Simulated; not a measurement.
**Scatterers in a linear C chain**

Wanted: T(E), conductance and thermopower of the chain with each of a few defects.

Main program and level: unnamed code; DFT PBE, plane waves, PAW; relaxation of a chain's period, in the first sound run; inputs show where later runs differ.

## Step 1: The structure

The cell holds 1 atom: 1 C. Its edges and angles: a = 7.500 Å, b = 7.500 Å, c = 1.414 Å, α = 90.0°, β = 90.0°, γ = 90.0°. Vacuum lies along a and b. The structure's axis is c.

Coordinates:

```cif
data_structure
_symmetry_space_group_name_H-M 'P 1'
_symmetry_Int_Tables_number 1
_cell_length_a 7.5000
_cell_length_b 7.5000
_cell_length_c 1.4136
_cell_angle_alpha 90.000
_cell_angle_beta 90.000
_cell_angle_gamma 90.000
_cell_volume 79.52
loop_
_atom_site_label
_atom_site_type_symbol
_atom_site_fract_x
_atom_site_fract_y
_atom_site_fract_z
_atom_site_occupancy
C1 C 0.50000 0.50000 0.00000 1
```

## Step 2: The relaxed wire

Band widths follow the bond lengths, so the chain is relaxed first. The atoms and the third cell vector are free; the box across stays fixed as vacuum. Moments are seeded so that a magnetic state can form if it lies lower. A Fermi-Dirac smearing is set since the result may be a metal. The pressure printed is a third of the stress's trace over the whole box, vacuum included; only the stress along the axis is relaxed.

input.yaml reads:

```yaml
crystal:
  lattice:
    - [7.5, 0.0, 0.0]
    - [0.0, 7.5, 0.0]
    - [0.0, 0.0, 1.4136]
  atoms:
    - { symbol: C, position: [0.5, 0.5, 0.0], spin: 0.3 }
magnetization:
  spin_polarized: true
kpoints:
  mp_grid: { grid: [1, 1, 57] }
scf:
  occupations: { method: fermi_dirac, width: 0.05 }
hamiltonian:
  xc: pbe
relax:
  cell: { fix: [a, b, alpha, beta, gamma] }
  max_steps: 60
```

The run is started by

```console
> dft run input.yaml --threads 4 --pin off --max-ram 8192MiB --backend cpu --events-out ev --progress --plain --runs-dir out
```

Numbers of over 12 decimals in the logs are rounded to 6 here.

Log:

```text
Engine: dft, aarch64-unknown-linux-gnu
Pseudopotentials: kind: paw
Pseudopotential: C, paw, valence charge 4, recommended cutoff 420 eV (normal), C.paw
Functional definition: PBE
  parameter kappa = 0.804
  parameter beta = 0.066725
  exchange = pbe_x(kappa = kappa, mu = beta*pi^2/3)
  correlation = pbe_c(beta = beta)
Crystal: 1 atoms, lattice volume = 79.515 Å³
Basis set: ecut = 420 eV, 1581 PW (Γ), exchange–correlation on 108×108×20 points (8 copies of the dense FFT grid, shifted against one another)
Bands: 7, of which v1, the nominal top of the filled ones, is band 2 counted from 1 (1 counted from 0)
Symmetry: 16 space group operations
Space group: P4/mmm (ITA 123), of the structure as read, at distance tolerance 4.3e-5 Å
Magnetic group: BNS 123.339 (UNI 999), of the structure as read, at distance tolerance 4.3e-5 Å
k-points: 29 of 57
Non-local potential: C, projectors of the file, l = 0: 2, l = 1: 2, l = 2: 1
PAW form: soft (Blöchl's): semilocal exchange-correlation on the pseudo side does not see the compensation charge
PAW one-centre angular grid: C, 110 points (default); XC on 64 Gauss nodes
Initial density: superposition of atomic densities (neutral atoms: chi_scale 0, normalization atom)
Starting moments: Σ|m| = 0.3 μB on 1 of 1 site
Initial wavefunctions: pseudopotential atomic-orbital guess
Functional: x = pbe(κ = 0.804, μ = 0.219515), c = pbe(β = 0.066725)
SCF iter   1: F=—  HF=-249.711465 eV  |F-HF|=—  |Δ(HF+E_count)|=         —  Δρ=2.01e-2 (↑1.34e-2 ↓2.01e-2)  dr2=7.48e-1  dr2_m=2.95e-2  M=0.041 μB ∫|m|=0.043 μB  β_m=0.30  ethr=3.10e-3  ⟨swp⟩=6.2  Hψ=3228  notcnv=0
preconditioner: auto → none  [insulator: Δε(μ)=0.434 eV  Ē_g=16.226 eV  σ=0.050 eV  W_gap=0.55  n_scr=8 (ndim 8)  ℏωp=7.2 eV  f_vac=0.680  D(μ)=0.41/eV (n_scr^D=4)  ε∞_Penn≈1.2]
SCF iter   2: F=—  HF=-249.503551 eV  |F-HF|=—  |Δ(HF+E_count)|=   2.08e-1  Δρ=1.22e-2 (↑8.33e-3 ↓1.22e-2)  dr2=2.18e-1  dr2_m=1.57e-2  M=0.036 μB ∫|m|=0.037 μB  β_m=0.30  ethr=3.10e-3  ⟨swp⟩=2.9  Hψ=1193  notcnv=0  defer=30
SCF iter   3: F=—  HF=-249.434977 eV  |F-HF|=—  |Δ(HF+E_count)|=   6.86e-2  Δρ=4.55e-3 (↑4.55e-3 ↓3.76e-3)  dr2=8.30e-3  dr2_m=7.98e-3  M=0.034 μB ∫|m|=0.035 μB  β_m=0.30  ethr=3.10e-3  ⟨swp⟩=2.1  Hψ=727  notcnv=0  defer=30
SCF iter   4: F=—  HF=-249.438199 eV  |F-HF|=—  |Δ(HF+E_count)|=   3.22e-3  Δρ=2.61e-3 (↑2.15e-3 ↓2.61e-3)  dr2=5.02e-4  dr2_m=4.05e-3  M=0.032 μB ∫|m|=0.033 μB  β_m=0.30  ethr=2.07e-4  ⟨swp⟩=2.7  Hψ=694  notcnv=0  defer=43
SCF iter   5: F=—  HF=-249.439758 eV  |F-HF|=—  |Δ(HF+E_count)|=   1.56e-3  Δρ=1.74e-3 (↑1.74e-3 ↓1.72e-3)  dr2=5.59e-6  dr2_m=2.18e-3  M=0.030 μB ∫|m|=0.030 μB  β_m=0.30  ethr=1.26e-5  ⟨swp⟩=2.6  Hψ=577  notcnv=0  defer=43
SCF iter   6: F=—  HF=-249.440697 eV  |F-HF|=—  |Δ(HF+E_count)|=   9.39e-4  Δρ=1.31e-3 (↑1.29e-3 ↓1.31e-3)  dr2=6.82e-7  dr2_m=1.23e-3  M=0.027 μB ∫|m|=0.027 μB  β_m=0.30  ethr=1.40e-7  ⟨swp⟩=2.2  Hψ=710  notcnv=0  defer=42
SCF iter   7: F=—  HF=-249.441223 eV  |F-HF|=—  |Δ(HF+E_count)|=   5.27e-4  Δρ=9.98e-4 (↑9.98e-4 ↓9.97e-4)  dr2=1.62e-9  dr2_m=7.25e-4  M=0.023 μB ∫|m|=0.023 μB  β_m=0.30  ethr=1.70e-8  ⟨swp⟩=2.2  Hψ=511  notcnv=0  defer=42
Mixer restart at iter 7: flushing history
spin-set hold released at iteration 7 (site moments contracting): the magnetisation degrees of freedom join the quasi-Newton model from the next iteration; the mixer history was flushed
SCF iter   8: F=—  HF=-249.441537 eV  |F-HF|=—  |Δ(HF+E_count)|=   3.14e-4  Δρ=7.80e-4 (↑7.80e-4 ↓7.80e-4)  dr2=9.77e-10  dr2_m=4.44e-4  M=0.020 μB ∫|m|=0.020 μB  β_m=0.60  ethr=4.06e-11  ⟨swp⟩=3.6  Hψ=679  notcnv=0  defer=42
SCF iter   9: F=—  HF=-249.442087 eV  |F-HF|=—  |Δ(HF+E_count)|=   5.49e-4  Δρ=1.73e-4 (↑1.73e-4 ↓1.73e-4)  dr2=1.52e-10  dr2_m=2.18e-5  M=0.006 μB ∫|m|=0.006 μB  β_m=0.82  ethr=2.44e-11  ⟨swp⟩=4.2  Hψ=749  notcnv=0  defer=42
SCF iter  10: F=—  HF=-249.442121 eV  |F-HF|=—  |Δ(HF+E_count)|=   3.42e-5  Δρ=3.46e-5 (↑3.45e-5 ↓3.46e-5)  dr2=1.79e-10  dr2_m=8.69e-7  M=0.001 μB ∫|m|=0.001 μB  β_m=0.91  ethr=3.80e-12  ⟨swp⟩=4.6  Hψ=781  notcnv=0  defer=42
SCF iter  11: F=—  HF=-249.442122 eV  |F-HF|=—  |Δ(HF+E_count)|=   1.49e-6  Δρ=3.13e-6 (↑3.13e-6 ↓2.80e-6)  dr2=1.87e-10  dr2_m=6.39e-9  M=-0.000 μB ∫|m|=0.000 μB  β_m=0.96  ethr=3.80e-12  ⟨swp⟩=4.6  Hψ=972  notcnv=0
SCF iter  12: F=—  HF=-249.442122 eV  |F-HF|=—  |Δ(HF+E_count)|=   8.73e-9  Δρ=4.54e-7 (↑4.54e-7 ↓2.68e-7)  dr2=1.49e-10  dr2_m=7.64e-11  M=0.000 μB ∫|m|=0.000 μB  β_m=0.79  ethr=3.80e-12  ⟨swp⟩=3.0  Hψ=799  notcnv=0
SCF iter  13: F=—  HF=-249.442122 eV  |F-HF|=—  |Δ(HF+E_count)|=  5.48e-11  Δρ=1.67e-7 (↑1.63e-7 ↓1.67e-7)  dr2=2.23e-14  dr2_m=1.99e-11  M=0.000 μB ∫|m|=0.000 μB  β_m=0.82  ethr=3.72e-12  ⟨swp⟩=2.0  Hψ=681  notcnv=0
SCF iter  14: F=-249.442122 eV  HF=-249.442122 eV  |F-HF|=1.14e-13  |Δ(HF+E_count)|=  4.10e-11  Δρ=1.78e-8 (↑1.78e-8 ↓1.70e-8)  dr2=6.87e-15  dr2_m=2.18e-13  M=0.000 μB ∫|m|=0.000 μB  ethr=1.00e-12  ⟨swp⟩=2.0  Hψ=677  notcnv=0
WARN: the starting moments were not kept: the SCF closed with an absolute magnetisation of 7.0e-7 μB, where they sum to 0.3 μB in size (1 site). That is at most 0.1 of that sum. Measured as dr2_m measures the in/out step, that magnetisation stands 2.4e-13 eV from none, at or under the dr2_threshold of 1.0e-7 eV: it is no larger than a step whose dr2_m would equal this threshold. The system may hold no moment; this SC [...]
SCF 1 converged in 14 iterations: F = -249.442122 eV  dr2 = 6.87e-15
  greatest PAW one-centre occupation: 0.628 electrons in one spin orbital (limit 2), on the C atom at site 0 (counted from 0), in its partial waves of l = 0
relax step   1: F+E_penalty+E_count = -249.44212248 eV  Δ(F+E_penalty+E_count) = +0.000e0 eV  max|allowed force component| = 0.000e0 eV/Å  Δτ_max = 0.0000 Å  P = -6.616 GPa  Ω = 79.515 Å³  fix = [a, b, alpha, beta, gamma]  reactions: a +0.018, b +0.018 GPa  (14 SCF iters, dr2 threshold 1.00e-7 eV, accepted)
Crystal: 1 atoms, lattice volume = 75.639 Å³
Basis set: ecut = 420 eV, 1501 PW (Γ), exchange–correlation on 108×108×20 points (8 copies of the dense FFT grid, shifted against one another)
Initial density: handed on by an earlier stage of this run
Starting moments: Σ|m| = 0.3 μB on 1 of 1 site; this step starts from the density that it was given
Initial wavefunctions: those handed on with the density
iter 1 solved again at ethr=1.73e-3 eV; its pass at ethr=3.10e-3 eV (dr2=6.93e-2 eV) is discarded
[...]
SCF iter   6: F=-249.958714 eV  HF=-249.958714 eV  |F-HF|=1.22e-8  |Δ(HF+E_count)|=   4.55e-7  Δρ=4.52e-6 (↑4.50e-6 ↓4.52e-6)  dr2=1.76e-9  dr2_m=1.19e-8  M=0.000 μB ∫|m|=0.000 μB  β_m=0.96  ethr=2.14e-10  ⟨swp⟩=4.3  Hψ=956  notcnv=0
iter 7 did not close the SCF: its close was put off for a magnetic moment that had not settled (scf_convergence_deferred on its scf_iter line)
SCF iter   7: F=-249.958714 eV  HF=-249.958714 eV  |F-HF|=1.73e-11  |Δ(HF+E_count)|=   2.41e-8  Δρ=3.48e-7 (↑3.48e-7 ↓3.05e-7)  dr2=7.00e-11  dr2_m=3.65e-11  M=0.000 μB ∫|m|=0.000 μB  β_m=0.93  ethr=4.40e-11  ⟨swp⟩=1.5  Hψ=1160  notcnv=0
SCF iter   8: F=-249.958714 eV  HF=-249.958714 eV  |F-HF|=5.12e-13  |Δ(HF+E_count)|=  5.72e-11  Δρ=3.46e-8 (↑3.46e-8 ↓2.84e-8)  dr2=3.75e-13  dr2_m=4.71e-13  M=0.000 μB ∫|m|=0.000 μB  ethr=1.75e-12  ⟨swp⟩=1.0  Hψ=1104  notcnv=0
the starting moments were not kept: the SCF closed with an absolute magnetisation of 4.9e-7 μB, where they sum to 0.3 μB in size (1 site). That is at most 0.1 of that sum. Measured as dr2_m measures the in/out step, that magnetisation stands 1.4e-13 eV from none, at or under the dr2_threshold of 1.0e-7 eV: it is no larger than a step whose dr2_m would equal this threshold.
SCF 3 converged in 8 iterations: F = -249.958714 eV  dr2 = 3.75e-13
  greatest PAW one-centre occupation: 0.697 electrons in one spin orbital (limit 2), on the C atom at site 0 (counted from 0), in its partial waves of l = 0
relax step   3: F+E_penalty+E_count = -249.95871386 eV  Δ(F+E_penalty+E_count) = -1.302e-1 eV  max|allowed force component| = 0.000e0 eV/Å  Δτ_max = 0.0000 Å  P = +0.530 GPa  Ω = 71.762 Å³  energy of the carried Pulay correction = +2.330e-3 eV  fix = [a, b, alpha, beta, gamma]  reactions: a +0.033, b +0.033 GPa  (8 SCF iters, dr2 threshold 1.00e-7 eV, accepted)
[...]
relax step   4: F+E_penalty+E_count = -249.96041454 eV  Δ(F+E_penalty+E_count) = -1.701e-3 eV  max|allowed force component| = 0.000e0 eV/Å  Δτ_max = 0.0000 Å  P = +0.009 GPa  Ω = 72.160 Å³  energy of the carried Pulay correction = +2.201e-3 eV  fix = [a, b, alpha, beta, gamma]  reactions: a +0.033, b +0.033 GPa  (7 SCF iters, dr2 threshold 1.00e-7 eV, accepted)
[...]
relax step   5: F+E_penalty+E_count = -249.95914738 eV  Δ(F+E_penalty+E_count) = +1.267e-3 eV  max|allowed force component| = 0.000e0 eV/Å  Δτ_max = 0.0000 Å  P = -0.015 GPa  Ω = 72.160 Å³  fix = [a, b, alpha, beta, gamma]  reactions: a +0.013, b +0.013 GPa  stress off target by 7.21e-2 GPa on what of the cell is left free  SCF on the basis re-selected at this cell (its energy is not comparable with the rows above)  (5 SCF iters)
[...]
relax step   6: F+E_penalty+E_count = -249.95915804 eV  Δ(F+E_penalty+E_count) = -1.065e-5 eV  max|allowed force component| = 0.000e0 eV/Å  Δτ_max = 0.0000 Å  P = +0.008 GPa  Ω = 72.141 Å³  energy of the carried Pulay correction = +6.447e-6 eV  fix = [a, b, alpha, beta, gamma]  reactions: a +0.013, b +0.013 GPa  (6 SCF iters, dr2 threshold 1.30e-8 eV, accepted)
iter 1 solved again at ethr=7.34e-8 eV; its pass at ethr=3.10e-3 eV (dr2=2.94e-6 eV) is discarded
SCF iter   1: F=—  HF=-249.959146 eV  |F-HF|=—  |Δ(HF+E_count)|=         —  Δρ=7.31e-7 (↑7.31e-7 ↓7.31e-7)  dr2=1.34e-10  dr2_m=2.74e-13  M=0.000 μB ∫|m|=0.000 μB  β_m=0.30  ethr=7.34e-8  ⟨swp⟩=3.3  Hψ=4434  notcnv=0
eigensolver tolerance schedule: the retry pair's looser diagonalisation over-reported the residual by 21861.63 of it (diagonalisation noise at 1.07 of the residual, at the tolerance the schedule requests for it); recorded, not acted on — ethr = c·dr2/N_el stays at c = 1.0e-1
preconditioner: auto → none  [insulator: Δε(μ)=0.742 eV  Ē_g=19.161 eV  σ=0.050 eV  W_gap=0.75  n_scr=12 (ndim 8)  ℏωp=8.7 eV  f_vac=0.734  D(μ)=0.53/eV (n_scr^D=4)  ε∞_Penn≈1.2]
SCF iter   2: F=—  HF=-249.959146 eV  |F-HF|=—  |Δ(HF+E_count)|=   2.72e-8  Δρ=4.96e-7 (↑4.95e-7 ↓4.96e-7)  dr2=6.30e-11  dr2_m=9.57e-14  M=0.000 μB ∫|m|=0.000 μB  β_m=0.58  ethr=3.36e-12  ⟨swp⟩=3.1  Hψ=625  notcnv=0
SCF iter   3: F=—  HF=-249.959146 eV  |F-HF|=—  |Δ(HF+E_count)|=  2.38e-10  Δρ=1.14e-7 (↑1.07e-7 ↓1.14e-7)  dr2=1.54e-11  dr2_m=5.39e-14  M=0.000 μB ∫|m|=0.000 μB  β_m=0.49  ethr=1.58e-12  ⟨swp⟩=2.3  Hψ=522  notcnv=0
SCF iter   4: F=-249.959146 eV  HF=-249.959146 eV  |F-HF|=1.82e-12  |Δ(HF+E_count)|=  3.33e-12  Δρ=4.51e-8 (↑3.69e-8 ↓4.51e-8)  dr2=3.86e-12  dr2_m=3.41e-14  M=0.000 μB ∫|m|=0.000 μB  ethr=1.00e-12  ⟨swp⟩=4.8  Hψ=1007  notcnv=0
the starting moments were not kept: the SCF closed with an absolute magnetisation of 1.8e-7 μB, where they sum to 0.3 μB in size (1 site). That is at most 0.1 of that sum. Measured as dr2_m measures the in/out step, that magnetisation stands 2.2e-14 eV from none, at or under the dr2_threshold of 1.0e-11 eV: it is no larger than a step whose dr2_m would equal this threshold.
SCF 7 converged in 4 iterations: F = -249.959146 eV  dr2 = 3.86e-12
relax step   7: F+E_penalty+E_count = -249.95914607 eV  Δ(F+E_penalty+E_count) = +1.196e-5 eV  max|allowed force component| = 0.000e0 eV/Å  Δτ_max = 0.0000 Å  P = +0.008 GPa  Ω = 72.141 Å³  fix = [a, b, alpha, beta, gamma]  reactions: a +0.013, b +0.013 GPa  stress off target by 1.21e-3 GPa on what of the cell is left free  SCF on the basis re-selected at this cell (its energy is not comparable with the rows above)  (4 SCF iters)
basis re-selected at this cell: Δ(F+E_penalty+E_count) = +1.196e-5 eV, ΔP = +0.000 GPa vs the last step (what re-selecting the basis moved, of the pressure what is left beyond the Pulay correction that the steps carried, after the strain that the cell walked since its last selection, with what the two solves' SCF thresholds leave and, on support functions, any second-order correction that the steps lacked; it is no measure of the basis error at this ecutwfc). This SCF's stress stands 1.21e-3 GPa from its target on what of the cell is left free (relax.cell.stress_tol is 5.00e-2 GPa) and its largest allowed force component is 0.00e0 eV/Å (relax.f_tol is 1.00e-2 eV/Å): [rest of the remark cut]
SCF converged after 4 iterations
Magnetization: 0.0000 μB (2.0000 up, 2.0000 down)
Absolute magnetization: 0.0000 μB (∫|ρ↑−ρ↓|, with the PAW one-centre terms)
Spin contamination: 0.0000 ħ² per cell (⟨S²⟩ above its minimum at these occupations)
Per-site moments (μB) at R_I (Å): [(6.321165474888179e-8, 0.529038)]
Free energy (F): -249.959146 eV
Harris-Foulkes:  -249.959146 eV  (|F-HF|=1.82e-12)
Internal energy: -249.955200 eV  (E = F + TS)
E sigma→0 (E₀):  -249.957173 eV
Entropy (-TS):   -0.003946 eV (-3.946 meV/atom)
Fermi energy:    -3.929300 eV
--- Per-component energies (eV) ---
  E_band       = -48.247190
  E_kinetic    = 88.451185
  E_local      = -462.316646  (includes V_loc(G=0)·N_el)
  E_nonlocal   = 27.911891
  E_hartree    = 181.071619
  E_xc         = -46.660843
  E_vxc        = -57.552397  (∫ρ·V_xc dr)
  E_paw        = -99.421736  (= ΣΔE_a)
  E_vpaw       = -6.884434  (= ΣTr[D̂ρ^β])
  E_aug_tail   = 0.000008  (compensation charges beyond the density's cutoff)
  E_ewald      = 61.009323
  E_smearing   = -0.003946  (= −TS)
  E_closure    = 0.000000  (closes the sum)
  Σ components = -249.959146   (vs F -249.959146, Δ=0.00e0)
--- Forces (eV/Å), atoms counted from 1 ---
  atom   1  C      0.00000000    -0.00000000     0.00000000
  max |Σ_I F_I| component: 1.10e-29 eV/Å
--- Stress (GPa, compression-positive) ---
        0.013066       0.000000       0.000000
        0.000000       0.013066       0.000000
        0.000000       0.000000      -0.001206
  P = ⅓ Tr σ = 0.0083 GPa (0.083 kbar)
--- Relaxed structure (5 steps of the walk, 5 accepted, 2 SCFs on fresh bases) ---
  F+E_penalty+E_count = -249.95914607 eV   max|allowed force component| = 0.000e0 eV/Å   (the final SCF, on the basis selected at the relaxed cell)
  cell:  # Å, volume = 72.1415 Å³
    - [7.5, 0.0, 0.0]
    - [0.0, 7.5, 0.0]
    - [0.0, 0.0, 1.282516]
  atoms:
    - { symbol: C, position: [0.5, 0.5, 0.0] }
```

Run time: 7 s. Hardware: 4 threads of Arm Neoverse V1, shared host; peak memory 0.32 GiB.

Relaxation path:

```
step  energy less that of the first step (eV)  largest force component (eV/Å)  pressure (GPa)  volume (Å³)
   1                                   0.0000                          0.0000           -6.62        79.52
   2                                  -0.3864                          0.0000           -3.76        75.64
   3                                  -0.5166                          0.0000            0.53        71.76
   4                                  -0.5183                          0.0000            0.01        72.16
  5*                                  -0.5170                          0.0000           -0.02        72.16
   6                                  -0.5170                          0.0000            0.01        72.14
  7*                                  -0.5170                          0.0000            0.01        72.14
```

Relaxation steps marked * repeat the geometry before them on a plane-wave basis chosen anew for their cell, so energy and pressure can jump there.

```
cell as run  before  after  change
      c (Å)   1.414  1.283  -9.3 %
```

The relaxed structure:

```xyz
1
Lattice="7.5000 0.0000 0.0000 0.0000 7.5000 0.0000 0.0000 0.0000 1.2825" Properties=species:S:1:pos:R:3
C     3.7500    3.7500    0.0000
```

This step gave:

| Item | Value |
| --- | --- |
| energy at zero smearing | -249.9572 eV |
| cell length along the wire | 1.283 Å |

The cell's length comes to 1.283 Å with no moment.

(Part 1 of 6 ends here.)

[Logs are printed without paths, hosts, clocks, repeated set-up lines and the standing remarks that a program may print on its own settings, such as how far it seeks lower states.]

[Hosts, paths, dates, database ids (printed as entryN), source tags and the programs' standing remarks are cut or masked in the printed files.]
